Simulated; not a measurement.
Computed results, one entry a study.

```
SbMo2N, from a guessed structure to a relaxed one
1.0
     3.33560    0.00000    0.00000
    -1.66780    2.88871    0.00000
     0.00000    0.00000   12.49698
Sb Mo N
2 4 2
Direct
  0.66667 0.33333 0.25000
  0.33333 0.66667 0.75000
  0.33333 0.66667 0.07605
  0.66667 0.33333 0.57605
  0.33333 0.66667 0.42395
  0.66667 0.33333 0.92395
  0.00000 0.00000 0.50000
  0.00000 0.00000 0.00000
# method: DFT, PBE, plane-wave PAW, files of the set soft_1, scalar-relativistic, no spin, cell and ions relaxed at zero pressure; PAW set soft_1 (and 1 further level or step)
# program: unnamed code
# settings of one run: cutoff 420 eV, 9×9×3 k-mesh, Fermi-Dirac occupations, smearing width 0.05 eV, PAW set soft 1
# cost: 2 runs, 31 s in all on 4 threads of Intel Xeon Platinum 8375C at 2.90GHz (Ice Lake), shared host (the runs of this entry)
# notes: Bands cross the Fermi level, so it is a metal or semimetal at this level. Semilocal functionals can close a small real gap, so this isn’t settled for compounds with anions. Spin-orbit coupling is left out, which can matter for elements this heavy. The runs have no spin, and magnetism wasn’t tested.
# space group, relaxed: P6_3/mmc
# conventional cell: a = 3.336, b = 3.336, c = 12.497 Å; α = 90.0°, β = 90.0°, γ = 120.0°
# volume per atom: 15.05 Å³ (guess 15.87)
```

[Logs are printed without paths, hosts, clocks, repeated set-up lines and the standing remarks that a program may print on its own settings, such as how far it seeks lower states.]

[Hosts, paths, dates, database ids (printed as entryN), source tags and the programs' standing remarks are cut or masked in the printed files.]
